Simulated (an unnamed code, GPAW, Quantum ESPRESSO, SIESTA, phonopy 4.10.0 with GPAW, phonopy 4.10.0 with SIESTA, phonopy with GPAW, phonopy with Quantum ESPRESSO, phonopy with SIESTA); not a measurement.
# BaSnTe3 (Pm-3m): frozen phonons in the unit cell, part 2 of 2

Aim: the zone-centre modes of BaSnTe3 (Pm-3m) from the forces on displaced atoms, in more than one program.

Quantum ESPRESSO 7.5; DFT PBE, scalar-relativistic, plane waves, JTH PAW pseudopotentials (first level; the others are named where they enter).

So far. Step 2 (A probe with smearing): No gap opens on this mesh, so smearing is kept; the start stands at -3.6 GPa. Step 5 (Force constants by phonopy, Quantum ESPRESSO PBE (own …): The lowest optical mode at Γ is imaginary, 49i cm⁻¹.

The structure was built from a prototype and need not be the compound's stable phase.

### Step 7. Forces on displaced atoms, GPAW PBE (own cell)

Level of this step: DFT PBE, scalar-relativistic, plane waves, GPAW PAW setups (GPAW).

Contents of forces.py:

```python
import os
import numpy as np
from ase.io import read, write
from gpaw import GPAW, PW, FermiDirac
from glob import glob
from ase.parallel import parprint, world

def calculator(label):
    return GPAW(mode=PW(500), xc='PBE', kpts={'size': (6, 6, 6), 'gamma': True}, occupations=FermiDirac(0.1),
                convergence={'forces': 1e-4, 'density': 1e-7}, maxiter=200, txt=label + '.txt')

forces = []
for name in sorted(glob('POSCAR-*')):
    atoms = read(name, format='vasp')
    atoms.calc = calculator(name.replace('POSCAR', 'disp'))
    forces.append(atoms.get_forces())
    parprint(name, 'energy', round(atoms.get_potential_energy(), 6), 'eV  largest force', round(float(abs(forces[-1]).max()), 5), 'eV/A', flush=True)
if world.rank == 0:
    np.save('forces.npy', np.array(forces))
```

Contents of POSCAR:

```
Ba Sn Te
 1.0000000000000000
     5.7941815000000023    0.0000000000000000    0.0000000000000000
     0.0000000000000000    5.7941815000000023    0.0000000000000000
     0.0000000000000000    0.0000000000000000    5.7941815000000023
 Ba  Sn  Te 
   1   1   3
Direct
  0.0000000000000000  0.0000000000000000  0.0000000000000000
  0.5000000000000000  0.5000000000000000  0.5000000000000000
  0.5000000000000000  0.5000000000000000  0.0000000000000000
  0.5000000000000000  0.0000000000000000  0.5000000000000000
  0.0000000000000000  0.5000000000000000  0.5000000000000000
```

Contents of displace.py:

```python
import phonopy
from phonopy.interface.calculator import read_crystal_structure, write_supercells_with_displacements

cell, info = read_crystal_structure('POSCAR', interface_mode='vasp')
ph = phonopy.Phonopy(cell, supercell_matrix=[1, 1, 1], primitive_matrix='P')
ph.generate_displacements(distance=0.02)
write_supercells_with_displacements('vasp', ph.supercell, ph.supercells_with_displacements)
ph.save('phonopy_disp.yaml')
print(len(ph.supercells_with_displacements), 'displaced supercells of', len(ph.supercell), 'atoms')
```

On the command line:

```console
$ python displace.py
$ mpirun -n 4 gpaw python forces.py
```

What it wrote:

```text
POSCAR-001 energy -18.348854 eV  largest force 0.00525 eV/A
POSCAR-002 energy -18.348243 eV  largest force 0.08804 eV/A
POSCAR-003 energy -18.348351 eV  largest force 0.08098 eV/A
```

Numbers from this step:

- net force left over, by displaced cell: 0, 6.00e-5, 0 eV/Å

The largest force components lie between 0.0053 and 0.088 eV/Å.

### Step 8. Force constants by phonopy, GPAW PBE (own cell)

Contents of phonons.py:

```python
import numpy as np
import phonopy

ph = phonopy.load('phonopy_disp.yaml', produce_fc=False, is_nac=False)
f = np.load('forces.npy')
ph.forces = f - f.mean(axis=1, keepdims=True)
ph.produce_force_constants()
ph.symmetrize_force_constants()
ph.run_qpoints([[0, 0, 0]])
print('THz', np.round(ph.qpoints.frequencies[0], 3))
ph.set_irreps([0, 0, 0], degeneracy_tolerance=0.05)
ph.show_irreps()
```

On the command line:

```console
$ python phonons.py
```

What it wrote:

```text
THz [-1.448 -1.448 -1.448 -1.098 -1.098 -1.098 -0.418 -0.418 -0.418 -0.
  0.     0.     4.235  4.235  4.235]

-------------------------------
  Irreducible representations
-------------------------------
q-point: [0. 0. 0.]
Point group: m-3m
Point group at q-point: m-3m

Original rotation matrices:

     1         2         3         4         5         6
 --------  --------  --------  --------  --------  --------
  1  0  0  -1  0  0   0 -1  0   0  1  0  -1  0  0   1  0  0
  0  1  0   0 -1  0   1  0  0  -1  0  0   0 -1  0   0  1  0
  0  0  1   0  0 -1   0  0  1   0  0 -1   0  0  1   0  0 -1

     7         8         9        10        11        12
 --------  --------  --------  --------  --------  --------
  0  1  0   0 -1  0   1  0  0  -1  0  0   0 -1  0   0  1  0
 -1  0  0   1  0  0   0 -1  0   0  1  0  -1  0  0   1  0  0
  0  0  1   0  0 -1   0  0 -1   0  0  1   0  0 -1   0  0  1

    13        14        15        16        17        18
 --------  --------  --------  --------  --------  --------
 -1  0  0   1  0  0   0  1  0   0 -1  0   0  0  1   0  0 -1
  0  1  0   0 -1  0   1  0  0  -1  0  0   1  0  0  -1  0  0
  0  0 -1   0  0  1   0  0 -1   0  0  1   0  1  0   0 -1  0

    19        20        21        22        23        24
 --------  --------  --------  --------  --------  --------
  0  0  1   0  0 -1   0  0  1   0  0 -1   0  0  1   0  0 -1
  0 -1  0   0  1  0  -1  0  0   1  0  0   0  1  0   0 -1  0
  1  0  0  -1  0  0   0 -1  0   0  1  0  -1  0  0   1  0  0

    25        26        27        28        29        30
 --------  --------  --------  --------  --------  --------
  0  0 -1   0  0  1   0  0 -1   0  0  1   0  0 -1   0  0  1
  1  0  0  -1  0  0   0 -1  0   0  1  0  -1  0  0   1  0  0
  0 -1  0   0  1  0  -1  0  0   1  0  0   0  1  0   0 -1  0

    31        32        33        34        35        36
 --------  --------  --------  --------  --------  --------
  0  0 -1   0  0  1   0  1  0   0 -1  0   1  0  0  -1  0  0
[...]
37        38        39        40        41        42
 --------  --------  --------  --------  --------  --------
[...]
43        44        45        46        47        48
 --------  --------  --------  --------  --------  --------
[...]
Transformation matrix:

 1.000  0.000  0.000
 0.000  1.000  0.000
 0.000  0.000  1.000

Rotation matrices after transformation matrix:

     E         i        C4        S4       C4^2       sgh
 --------  --------  --------  --------  --------  --------
[...]
C4        S4       C4^2       sgh       C2        sgd
 --------  --------  --------  --------  --------  --------
[...]
C4^2       sgh       C2        sgd       C3        S6
 --------  --------  --------  --------  --------  --------
[...]
C2        sgd       C3        S6        C4        S4
 --------  --------  --------  --------  --------  --------
[...]
C3        S6        C2        sgd       C3        S6
 --------  --------  --------  --------  --------  --------
[...]
C4        S4        C3        S6        C4        S4
 --------  --------  --------  --------  --------  --------
[...]
0  1  0   0 -1  0   0  0  1   0  0 -1   0  0  1   0  0 -1
  1  0  0  -1  0  0   1  0  0  -1  0  0   0 -1  0   0  1  0

    C3        S6        C2        sgd       C3        S6
 --------  --------  --------  --------  --------  --------
  0 -1  0   0  1  0  -1  0  0   1  0  0   0 -1  0   0  1  0
  0  0  1   0  0 -1   0  0  1   0  0 -1   0  0 -1   0  0  1
 -1  0  0   1  0  0   0  1  0   0 -1  0   1  0  0  -1  0  0

    C2        sgd       C3        S6        C4        S4
 --------  --------  --------  --------  --------  --------
 -1  0  0   1  0  0   0  1  0   0 -1  0   1  0  0  -1  0  0
  0  0 -1   0  0  1   0  0 -1   0  0  1   0  0 -1   0  0  1
  0 -1  0   0  1  0  -1  0  0   1  0  0   0  1  0   0 -1  0

Character table:

  1 (  -1.448): T1u
    ( 3,   0.0) ( 3, 180.0) ( 1,   0.0) ( 1, 180.0) ( 1, 180.0) ( 1,   0.0)
    ( 1,   0.0) ( 1, 180.0) ( 1, 180.0) ( 1,   0.0) ( 1, 180.0) ( 1,   0.0)
    ( 1, 180.0) ( 1,   0.0) ( 1, 180.0) ( 1,   0.0) ( 0,   0.0) ( 0,   0.0)
    ( 1, 180.0) ( 1,   0.0) ( 0,   0.0) ( 0,   0.0) ( 1,   0.0) ( 1, 180.0)
    ( 0,   0.0) ( 0,   0.0) ( 1, 180.0) ( 1,   0.0) ( 0,   0.0) ( 0,   0.0)
    ( 1,   0.0) ( 1, 180.0) ( 0,   0.0) ( 0,   0.0) ( 1,   0.0) ( 1, 180.0)
    ( 0,   0.0) ( 0,   0.0) ( 1, 180.0) ( 1,   0.0) ( 0,   0.0) ( 0,   0.0)
    ( 1, 180.0) ( 1,   0.0) ( 0,   0.0) ( 0,   0.0) ( 1,   0.0) ( 1, 180.0)

  4 (  -1.098): T2u
    ( 3,   0.0) ( 3, 180.0) ( 1, 180.0) ( 1,   0.0) ( 1, 180.0) ( 1,   0.0)
    ( 1, 180.0) ( 1,   0.0) ( 1, 180.0) ( 1,   0.0) ( 1,   0.0) ( 1, 180.0)
    ( 1, 180.0) ( 1,   0.0) ( 1,   0.0) ( 1, 180.0) ( 0,   0.0) ( 0,   0.0)
    ( 1,   0.0) ( 1, 180.0) ( 0,   0.0) ( 0,   0.0) ( 1, 180.0) ( 1,   0.0)
    ( 0,   0.0) ( 0,   0.0) ( 1,   0.0) ( 1, 180.0) ( 0,   0.0) ( 0,   0.0)
    ( 1, 180.0) ( 1,   0.0) ( 0,   0.0) ( 0,   0.0) ( 1, 180.0) ( 1,   0.0)
    ( 0,   0.0) ( 0,   0.0) ( 1,   0.0) ( 1, 180.0) ( 0,   0.0) ( 0,   0.0)
    ( 1,   0.0) ( 1, 180.0) ( 0,   0.0) ( 0,   0.0) ( 1, 180.0) ( 1,   0.0)

  7 (  -0.418): T1u
[...]
10 (  -0.000): T1u
[...]
13 (   4.235): T1u
    ( 3,   0.0) ( 3, 180.0) ( 1,   0.0) ( 1, 180.0) ( 1, 180.0) ( 1,   0.0)
    ( 1,   0.0) ( 1, 180.0) ( 1, 180.0) ( 1,   0.0) ( 1, 180.0) ( 1,   0.0)
    ( 1, 180.0) ( 1,   0.0) ( 1, 180.0) ( 1,   0.0) ( 0,   0.0) ( 0,   0.0)
    ( 1, 180.0) ( 1,   0.0) ( 0,   0.0) ( 0,   0.0) ( 1,   0.0) ( 1, 180.0)
    ( 0,   0.0) ( 0,   0.0) ( 1, 180.0) ( 1,   0.0) ( 0,   0.0) ( 0,   0.0)
    ( 1,   0.0) ( 1, 180.0) ( 0,   0.0) ( 0,   0.0) ( 1,   0.0) ( 1, 180.0)
    ( 0,   0.0) ( 0,   0.0) ( 1, 180.0) ( 1,   0.0) ( 0,   0.0) ( 0,   0.0)
    ( 1, 180.0) ( 1,   0.0) ( 0,   0.0) ( 0,   0.0) ( 1,   0.0) ( 1, 180.0)
```

Numbers from this step:

* highest optical zone-centre mode (no LO-TO term): 141.3 cm⁻¹
* lowest optical zone-centre mode: -48.31 cm⁻¹

No LO-TO term; unit eigenvectors of the mass-weighted matrix. Modes at Γ, with each element's share of the kinetic energy (negative means imaginary):

| mode | frequency (cm⁻¹) | symmetry | Ba % | Sn % | Te % |
| --- | --- | --- | --- | --- | --- |
| 1 | -48.3 | T1u | 17 | 20 | 63 |
| 2 | -48.3 | T1u | 17 | 20 | 63 |
| 3 | -48.3 | T1u | 17 | 20 | 63 |
| 4 | -36.6 | T2u | 0 | 0 | 100 |
| 5 | -36.6 | T2u | 0 | 0 | 100 |
| 6 | -36.6 | T2u | 0 | 0 | 100 |
| 7 | -13.9 | T1u | 62 | 25 | 13 |
| 8 | -13.9 | T1u | 62 | 25 | 13 |
| 9 | -13.9 | T1u | 62 | 25 | 13 |
| 10 | 0.0 | T1u | 21 | 19 | 60 |
| 11 | 0.0 | T1u | 21 | 19 | 60 |
| 12 | 0.0 | T1u | 21 | 19 | 60 |
| 13 | 141.3 | T1u | 0 | 36 | 64 |
| 14 | 141.3 | T1u | 0 | 36 | 64 |
| 15 | 141.3 | T1u | 0 | 36 | 64 |

The highest optical mode goes from 142.5 cm⁻¹ in the first level to 141.3 cm⁻¹, in a cell 0.5 % smaller.

### Step 9. Side by side: Quantum ESPRESSO PBE JTH PAW 40 (own cell) and GPAW PBE 500 (own cell)

Modes are matched by rank at each shared wavevector, so modes of unlike symmetry can be paired where their order differs.

Worked out from the results:

```yaml
root_mean_square_difference: 1.26 cm⁻¹
largest_difference: 2.12 cm⁻¹
```

Mode numbers are those of the first run; the acoustic modes at Γ are left out. Frequencies side by side, by row:

| q (reciprocal lattice) | mode | Quantum ESPRESSO PBE JTH PAW 40 (own cell) (cm⁻¹) | GPAW PBE 500 (own cell) (cm⁻¹) |
| --- | --- | --- | --- |
| 0 0 0 | 1 | -48.74 | -48.31 |
| 0 0 0 | 2 | -48.74 | -48.31 |
| 0 0 0 | 3 | -48.74 | -48.31 |
| 0 0 0 | 4 | -37.07 | -36.62 |
| 0 0 0 | 5 | -37.07 | -36.62 |
| 0 0 0 | 6 | -37.07 | -36.62 |
| 0 0 0 | 7 | -16.07 | -13.95 |
| 0 0 0 | 8 | -16.07 | -13.95 |
| 0 0 0 | 9 | -16.07 | -13.95 |
| 0 0 0 | 13 | 142.5 | 141.3 |
| 0 0 0 | 14 | 142.5 | 141.3 |
| 0 0 0 | 15 | 142.5 | 141.3 |

The largest difference on the solved modes is 2.1 cm⁻¹, 1.5 % of the first level's highest frequency.

### Step 10. All levels side by side

Results are set side by side.

Optical modes at the zone centre, no LO-TO term. Levels:

| level | volume (Å³/atom) | highest (cm⁻¹) | median (cm⁻¹) | lowest optical (cm⁻¹) | imaginary modes |
| --- | --- | --- | --- | --- | --- |
| Quantum ESPRESSO PBE JTH PAW 40 (own cell) | 39.08 | 142.5 | -26.6 | -48.7 | 9 |
| GPAW PBE 500 (own cell) | 38.91 | 141.3 | -25.3 | -48.3 | 9 |

The highest mode spans 141.3 to 142.5 cm⁻¹ over the rows.

### Step 11. Summary of results

```
space group after relaxation                                                : Pm-3m
highest and lowest optical mode, Quantum ESPRESSO PBE JTH PAW 40 (own cell) : 142 and -49 cm⁻¹
highest and lowest optical mode, GPAW PBE 500 (own cell)                    : 141 and -48 cm⁻¹
highest optical zone-centre mode (no LO-TO term) (first level)              : 142.5 cm⁻¹
```

What this shows: With Quantum ESPRESSO PBE the optical modes of BaSnTe3 at the zone centre run from 49i to 142 cm⁻¹, so the structure is a saddle point at this level. Each in its own relaxed cell, GPAW PBE 500 misses Quantum ESPRESSO PBE JTH PAW 40 by 0.88 % of its highest frequency (root mean square). Imaginary modes count as negative numbers here; near zero a small change of the force constants moves a frequency far, so these shares overstate differences in soft modes and another measure could rank the levels otherwise. Where modes are paired by rank, a crossing of modes can hide larger changes than these shares show. Run on this crystal but set aside and not shown: SIESTA PBE SZP (a faulty published potential; it missed the first level by 24 % in the root mean square); SIESTA PBE DZP (a faulty published potential; it missed the first level by 17 % in the root mean square). Every level has imaginary modes at the zone centre, so this structure is a saddle point. Left out of this account: PBE with numerical atomic orbitals (DZP), PseudoDojo NC converted to PSML, since a potential file or the pair correction is known to be faulty here; PBE with numerical atomic orbitals (SZP), PseudoDojo NC converted to PSML, since a potential file or the pair correction is known to be faulty here. What is said of the levels holds for those shown. These are harmonic frequencies at zero temperature: anharmonic shifts and linewidths and thermal expansion are left out. Spin-orbit coupling is left out, which can matter for the heavy elements here. The functional closes or nearly closes the gap here, so the crystal was run with smearing as for a metal, whatever it is in nature. The structure is a hypothetical one, built on a prototype. The electrons are smeared by 0.1 eV in the forces, which acts like an electron temperature; in a metal or semimetal, modes can move by several per cent with it and with the k mesh.

[Host names and launcher messages were left out of these logs when they were recorded.]

[Logs are printed without paths, hosts, clocks, repeated set-up lines and the standing remarks that a program may print on its own settings, such as how far it seeks lower states.]

[Hosts, paths, dates, database ids (printed as entryN), source tags and the programs' standing remarks are cut or masked in the printed files.]
